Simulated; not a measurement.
Computed results, one entry a study.

### TiSiW, from a guessed structure to a relaxed one

The structure is orthorhombic, space group Cmcm (No. 63). The conventional cell has a = 3.306 Å, b = 12.397 Å, c = 4.283 Å, α = 90.00°, β = 90.00°, γ = 90.00°. W has 6 Si at 2.61 to 2.74 Å and 2 W at 2.68 Å and 2 Ti at 2.70 Å nearest. Ti has 4 Si at 2.63 to 2.75 Å and 2 W at 2.70 Å and 4 Ti at 2.72 Å nearest. Si has 6 W at 2.61 to 2.74 Å and 4 Ti at 2.63 to 2.75 Å nearest. Farther neighbours are not listed.

```xyz
6
Lattice="1.6528 -6.1985 0.0000 1.6528 6.1985 0.0000 0.0000 0.0000 4.2833" Properties=species:S:1:pos:R:3 pbc="T T T"
W     1.6528    5.3900    3.2125
W     1.6528   -5.3900    1.0708
Ti    1.6528   -2.9413    3.2125
Ti    1.6528    2.9413    1.0708
Si    1.6528    1.2115    3.2125
Si    1.6528   -1.2115    1.0708
```

- method: DFT, PBEsol, plane-wave PAW, files of the set soft_1, scalar-relativistic, no spin, cell and ions relaxed at zero pressure; PAW set soft_1 (and 1 further level or step)
- program: unnamed code
- settings of one run: cutoff 420 eV, 7×7×7 k-mesh, Fermi-Dirac occupations, smearing width 0.05 eV, PAW set soft 1
- cost: 2 runs, 97 s in all on 4 threads of Intel Xeon Platinum 8259CL at 2.50GHz (Skylake/Cascade Lake), shared host (the runs of this entry)
- notes: Bands cross the Fermi level, so it is a metal or semimetal at this level. Spin-orbit coupling is left out, which can matter for elements this heavy. The runs have no spin, and magnetism wasn’t tested.
- space group, relaxed: Cmcm
- conventional cell: a = 3.306, b = 12.397, c = 4.283 Å; α = 90.0°, β = 90.0°, γ = 90.0°
- volume per atom: 14.63 Å³ (guess 17.02)

TiSiW relaxes to Cmcm with a = 3.306, b = 12.397 and c = 4.283 Å. The guessed volume was 16 % too large.

[Logs are printed without paths, hosts, clocks, repeated set-up lines and the standing remarks that a program may print on its own settings, such as how far it seeks lower states.]

[Hosts, paths, dates, database ids (printed as entryN), source tags and the programs' standing remarks are cut or masked in the printed files.]
